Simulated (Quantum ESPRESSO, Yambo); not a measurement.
# Quasiparticle gap of InSe (GaSe-type monolayer) in Yambo, part 2 of 3

How does a plane-wave GW calculation on InSe (GaSe-type monolayer) run from the first input to the gap?

Quantum ESPRESSO 7.5 and Yambo 5.3.0; PBE and many-body steps on it, plane waves. Known limits of the many-body steps: not at the basis limit; no spin-orbit coupling.

So far. Step 2 (Ground state): The gap is indirect, with the least direct gap 0.06 eV higher. Step 3 (Bands along the symmetry lines): The gap is 1.386 eV, −0.008 eV from the run before at this level.

## 4. Empty states on the mesh, 6×6×1 mesh, 123 bands

Level of this step: DFT, PBE, plane waves, norm-conserving pseudopotentials (Quantum ESPRESSO).

The sums over transitions need many empty states on a uniform mesh; this step solves for them.

Input file pw.in:

```
&control
  calculation = 'nscf'
  prefix = 'x'
  outdir = 'o'
  pseudo_dir = 'pseudo'
/
&system
  ibrav = 0
  nat = 4
  ntyp = 2
  ecutwfc = 104.0
  nbnd = 123
  force_symmorphic = .true.
/
&electrons
  conv_thr = 1e-9
  electron_maxstep = 80
  diago_full_acc = .true.
  diago_thr_init = 5e-6
/
ATOMIC_SPECIES
  In 114.82 In.upf
  Se 78.971 Se.upf
CELL_PARAMETERS angstrom
  4.0881430588 -0.0000000002 0.0000000000
  -2.0440715292 3.5404357433 0.0000000000
  0.0000000000 0.0000000000 19.0000000000
ATOMIC_POSITIONS crystal
  In 0.3333333333 0.6666666667 0.5743530477
  In 0.3333333333 0.6666666667 0.4256469523
  Se 0.6666666667 0.3333333333 0.6413632745
  Se 0.6666666667 0.3333333333 0.3586367255
K_POINTS automatic
  6 6 1 0 0 0
```

The run is started by

```bash
OMP_NUM_THREADS=1 mpirun -n 8 pw.x -nk 4 -in pw.in > pw.out
```

Output:

```text
[banner, memory and clock lines left out]
Program PWSCF v.7.5 starts

     Atomic positions and unit cell read from directory:
     o/x.save/

     Message from routine setup:
     using ibrav=0 with symmetry is DISCOURAGED, use correct ibrav instead

     bravais-lattice index     =            0
     lattice parameter (alat)  =       7.7255  a.u.
     unit-cell volume          =    1855.8078 (a.u.)^3
     number of atoms/cell      =            4
     number of atomic types    =            2
     number of electrons       =        90.00
     number of Kohn-Sham states=          123
     kinetic-energy cutoff     =     104.0000  Ry
     charge density cutoff     =     416.0000  Ry
     Exchange-correlation= PBE
                           (   1   4   3   4   0   0   0)

     celldm(1)=   7.725471  celldm(2)=   0.000000  celldm(3)=   0.000000
     celldm(4)=   0.000000  celldm(5)=   0.000000  celldm(6)=   0.000000

     crystal axes: (cart. coord. in units of alat)
               a(1) = (   1.000000  -0.000000   0.000000 )
               a(2) = (  -0.500000   0.866025   0.000000 )
               a(3) = (   0.000000   0.000000   4.647587 )

     reciprocal axes: (cart. coord. in units 2 pi/alat)
               b(1) = (  1.000000  0.577350 -0.000000 )
               b(2) = (  0.000000  1.154701 -0.000000 )
               b(3) = ( -0.000000 -0.000000  0.215165 )
     Pseudo is Norm-conserving + core correction, Zval = 21.0
     Generated using ONCVPSP code by D. R. Hamann
     Using radial grid of 1964 points,  6 beta functions with:
     Pseudo is Norm-conserving + core correction, Zval = 24.0
     Generated using ONCVPSP code by D. R. Hamann
     Using radial grid of 1214 points,  6 beta functions with:
     In               21.00   114.82000     In( 1.00)
     Se               24.00    78.97100     Se( 1.00)

     12 Sym. Ops. (no inversion) found

   Cartesian axes

     site n.     atom                  positions (alat units)
         1        In     tau(   1) = (  -0.0000000   0.5773503   2.6693557  )
         2        In     tau(   2) = (  -0.0000000   0.5773503   1.9782312  )
         3        Se     tau(   3) = (   0.5000000   0.2886751   2.9807915  )
         4        Se     tau(   4) = (   0.5000000   0.2886751   1.6667953  )

     number of k points=     7
                       cart. coord. in units 2pi/alat
        k(    1) = (   0.0000000   0.0000000   0.0000000), wk =   0.0555556
        k(    2) = (   0.0000000   0.1924501   0.0000000), wk =   0.3333333
        k(    3) = (   0.0000000   0.3849002   0.0000000), wk =   0.3333333
        k(    4) = (  -0.0000000  -0.5773503   0.0000000), wk =   0.1666667
        k(    5) = (   0.1666667   0.2886751   0.0000000), wk =   0.3333333
        k(    6) = (   0.1666667   0.4811252   0.0000000), wk =   0.6666667
        k(    7) = (   0.3333333   0.5773503   0.0000000), wk =   0.1111111

     Dense  grid:   265847 G-vectors     FFT dimensions: (  54,  54, 240)

     The potential is recalculated from file :
     o/x.save/charge-density

     Starting wfcs are   52 randomized atomic wfcs +   71 random wfcs

     Band Structure Calculation

     End of band structure calculation

          k = 0.0000 0.0000 0.0000 ( 33321 PWs)   bands (ev):

  -206.9681-206.9681-146.4599-146.4599-146.4599-146.4599-146.4154-146.4154
  -114.6453-114.6441 -73.1300 -73.1300 -73.1285 -73.1285 -73.1046 -73.0845
   -46.6416 -46.6416 -46.6416 -46.6416 -46.5982 -46.5982 -46.5982 -46.5982
   -46.5832 -46.5832 -13.9580 -13.7851 -13.7851 -13.7084 -13.7084 -13.7017
   -13.7017 -13.5410 -13.5410 -13.5068 -12.3680 -12.2495  -5.1579  -2.9112
[...]
[... 4 further rows ...]
[...]
25.9217  25.9217  26.2361

          k = 0.0000 0.1925 0.0000 ( 33308 PWs)   bands (ev):

  -206.9681-206.9681-146.4599-146.4599-146.4599-146.4599-146.4154-146.4154
  -114.6453-114.6441 -73.1300 -73.1300 -73.1285 -73.1285 -73.1046 -73.0845
[...]
[... 4 further rows ...]
[...]
25.1967  25.2276  25.7029

          k = 0.0000 0.3849 0.0000 ( 33214 PWs)   bands (ev):

  -206.9681-206.9681-146.4599-146.4599-146.4599-146.4599-146.4154-146.4154
  -114.6453-114.6441 -73.1301 -73.1300 -73.1286 -73.1285 -73.1046 -73.0845
[...]
14.5413  14.6129  14.8276  15.0727  15.1842  15.8015  15.8307  16.2763
     [... 4 further rows ...]
    24.0250  24.3545  24.7257  24.7568  24.8137  24.9434  25.2565  25.5577
    25.8579  26.0430  26.3640

          k =-0.0000-0.5774 0.0000 ( 33210 PWs)   bands (ev):

     [... further k-points ...]

     highest occupied, lowest unoccupied level (ev):     0.0990    1.4910

     XML data file, pseudopotentials, collected wavefunctions
```

The job ended after 55 s (8 MPI ranks of Arm Neoverse V2, shared host; peak memory 2.1 GiB; 6.8 min of CPU time).

This step gave:

```
gap                                                           : 1.392 eV
k of the valence top                                          : 0, 0.1667, 0
k of the conduction bottom                                    : 0, 0, 0
least direct gap                                              : 1.457 eV
k points computed                                             : 7
lowest point of the top converged band, above the valence top : 25.54 eV
```

On this mesh the gap is 1.392 eV.

## 5. Conversion and set-up

This step: Yambo 5.3.0; conversion and set-up on PBE, plane waves, norm-conserving pseudopotentials.

The states are converted to the many-body program's format and the q mesh is built.

The run is started by

```bash
(cd o/x.save; p2y > p2y.log; mv SAVE ../..); yambo > setup.log
```

Output:

```text
 Yambo, version 5.3.0

 [02] CORE Variables Setup
 =========================

  [02.01] Unit cells
  ==================

  Cell kind             :  HCP
  Atoms in the cell     :  In  Se
  number of In atoms    :  2
  number of Se atoms    :  2

  List of atomic masses
  Mass of In    :  114.8200
  Mass of Se    :  78.97100

  List of atomic coordinates    : [cc]
  In1       : -0.13431E-09   4.4603       20.622      order 1
  In2       : -0.13431E-09   4.4603       15.283      order 2
  Se1       :   3.86274   2.23015  23.02802  order 3
  Se2       :   3.86274   2.23015  12.87678  order 4

  Alat factors          :   7.72547   6.69045  35.90480 [a.u.]
  Direct lattice volume :   1855.81    [a.u.]
  Direct lattice vectors:  A[ 1 ]  A[ 2 ]  A[ 3 ]
   A[ 1 ]:   1.0000     -0.56490E-10   0.0000      [iru]
    7.7255     -0.37795E-09   0.0000      [cc]
   A[ 2 ]: -0.500000  1.000000  0.000000  [iru]
  -3.862735  6.690454  0.000000  [cc]
   A[ 3 ]:  0.000000  0.000000  1.000000  [iru]
    0.00000   0.00000  35.90480  [cc]

  Recip. lattice volume :  0.133662 [a.u.]
  Recip. lattice vectors:  B[ 1 ]  B[ 2 ]  B[ 3 ]
   B[ 1 ]:  1.000000  0.500000  0.000000  [iku]
   0.813308  0.469563 -0.000000  [cc]
   B[ 2 ]:  0.56490E-10   1.0000       0.0000      [iku]
   0.45944E-10  0.93913      -0.0000      [cc]
   B[ 3 ]:  0.000000  0.000000  1.000000  [iku]
  -0.000000 -0.000000  0.174996  [cc]

  [02.02] Symmetries
  ==================

  Inversion symmetry    : yes
  Spatial inversion     : no
  Inversion index       :  13
  K-space Time-reversal : yes
  Magnetic symmetries   : no
  Time-reversal derived K-space symmetries:  13  24
  Group table correct   : yes
  Symmetries units      :  [cc]

   [S  1]:   1.0000      0.66789E-26   0.0000     -0.55053E-16   1.0000       0.0000       0.0000       0.0000       1.0000
   [S  2]:  -1.0000      0.97844E-10   0.0000      0.11298E-09   1.0000       0.0000       0.0000       0.0000      -1.0000
   [S  3]: -0.500000  0.866025  0.000000 -0.866025 -0.500000  0.000000  0.000000  0.000000  1.000000
[...]
[S  9]: -0.500000 -0.866025  0.000000  0.866025 -0.500000  0.000000  0.000000  0.000000 -1.000000
   [S 10]: -0.500000  0.866025  0.000000 -0.866025 -0.500000  0.000000  0.000000  0.000000 -1.000000
     [... 12 further rows ...]
   [S*23]: -0.500000 -0.866025 -0.000000 -0.866025  0.500000 -0.000000 -0.000000 -0.000000 -1.000000
   [S*24]: -0.500000  0.866025 -0.000000  0.866025  0.500000 -0.000000 -0.000000 -0.000000 -1.000000

  [02.03] Reciprocal space
  ========================

  nG shells         :   8078
  nG charge         :  265847
  nG WFs            :   38683
  nC WFs            :   33321
  G-vecs. in first 80 shells:  [ Number ]
     1    3    5    7    9   11   17   29   41
    43   55   67   69   81   83   95  107  109
   115  127  139  151  163  165  177  189  201
[...]
K/Q-points units:
  rlu = crystal or reduced units; cc = cartesian coordinates; iku = interal k-units

  K [1]          [rlu]:  0.000000  0.000000  0.000000
         WF components:   33321
  K [2]          [rlu]: -0.36358E-27  0.16667       0.0000
         WF components:   33308
  K [3]          [rlu]:  0.91822E-26  0.33333       0.0000
         WF components:   33214
  K [4]          [rlu]: -0.15335E-25 -0.50000       0.0000
         WF components:   33210
  K [5]          [rlu]:  0.166667  0.166667  0.000000
         WF components:   33279
  K [6]          [rlu]:  0.166667  0.333333  0.000000
         WF components:   33200
  K [7]          [rlu]:  0.333333  0.333333  0.000000
         WF components:   33288

  [02.05] Energies & Occupations
  ==============================

  [X] === General ===
  [X] Electronic Temperature                        :  0.000000  0.000000 [eV K]
  [X] Bosonic    Temperature                        :  0.000000  0.000000 [eV K]
  [X] Finite Temperature mode                       : no
  [X] El. density                                   :  0.32727E+24 [cm-3]
  [X] Fermi Level                                   :  0.099045 [eV]

  [X] === Gaps and Widths ===
  [X] Conduction Band Min                           :  1.391947 [eV]
  [X] Valence Band Max                              :  0.000000 [eV]
  [X] Filled Bands                                  :   45
  [X] Empty Bands                                   :   46  123
  [X] Direct Gap                                    :  1.457288 [eV]
  [X] Direct Gap localized at k                     :  1
  [X] Indirect Gap                                  :  1.391947 [eV]
  [X] Indirect Gap between kpts                     :  2  1
  [X] Last valence band width                       :  1.072218 [eV]
  [X] 1st conduction band width                     :  1.446375 [eV]

  E @ K [1]:  [eV]
  -207.0672 -207.0672 -146.5589 -146.5589 -146.5589 -146.5589 -146.5145 -146.5145
[...]
occ @ K [1]
[...]
E @ K [2]:  [eV]
[...]
occ @ K [2]
[...]
E @ K [3]:  [eV]
[...]
occ @ K [3]
[...]
E @ K [4]:  [eV]
[...]
occ @ K [4]
[...]
E @ K [5]:  [eV]
[...]
occ @ K [5]
[...]
E @ K [6]:  [eV]
[...]
occ @ K [6]
[...]
E @ K [7]:  [eV]
[...]
occ @ K [7]
[...]
0.000000  0.000000  0.000000  0.000000  0.000000  0.000000  0.000000  0.000000
   0.000000  0.000000  0.000000  0.000000  0.000000  0.000000  0.000000  0.000000

 [03] Transferred momenta grid and indexing
 ==========================================

 IBZ Q-points                                      :   7
 BZ  Q-points                                      :   36

 K/Q-points units:
 rlu = crystal or reduced units; cc = cartesian coordinates; iku = interal k-units

 Q [1]          [rlu]:  0.000000  0.000000  0.000000
 Q [2]          [rlu]: -0.10595E-16  0.16667       0.0000
 Q [3]          [rlu]: -0.21190E-16  0.33333       0.0000
 Q [4]          [rlu]:  0.31785E-16 -0.50000       0.0000
 Q [5]          [rlu]:  0.166667  0.166667  0.000000
 Q [6]          [rlu]:  0.166667  0.333333  0.000000
 Q [7]          [rlu]:  0.333333  0.333333  0.000000

  [03.01] X indexes
  =================

   [03.01.01] Sigma indexes
   ========================

 [06] Game Over & Game summary
```

Hardware: 1 MPI rank.

[end of part 2 of 3]

[Paths, hosts, dates, memory and timing lines, banners, echoed tables and standing remarks are left out of the program output.]

[Logs are printed without paths, hosts, clocks, repeated set-up lines and the standing remarks that a program may print on its own settings, such as how far it seeks lower states.]

[Runs of the session that timed out or met a known fault of the program may be left out.]

[Hosts, paths, dates, database ids (printed as entryN), source tags and the programs' standing remarks are cut or masked in the printed files.]
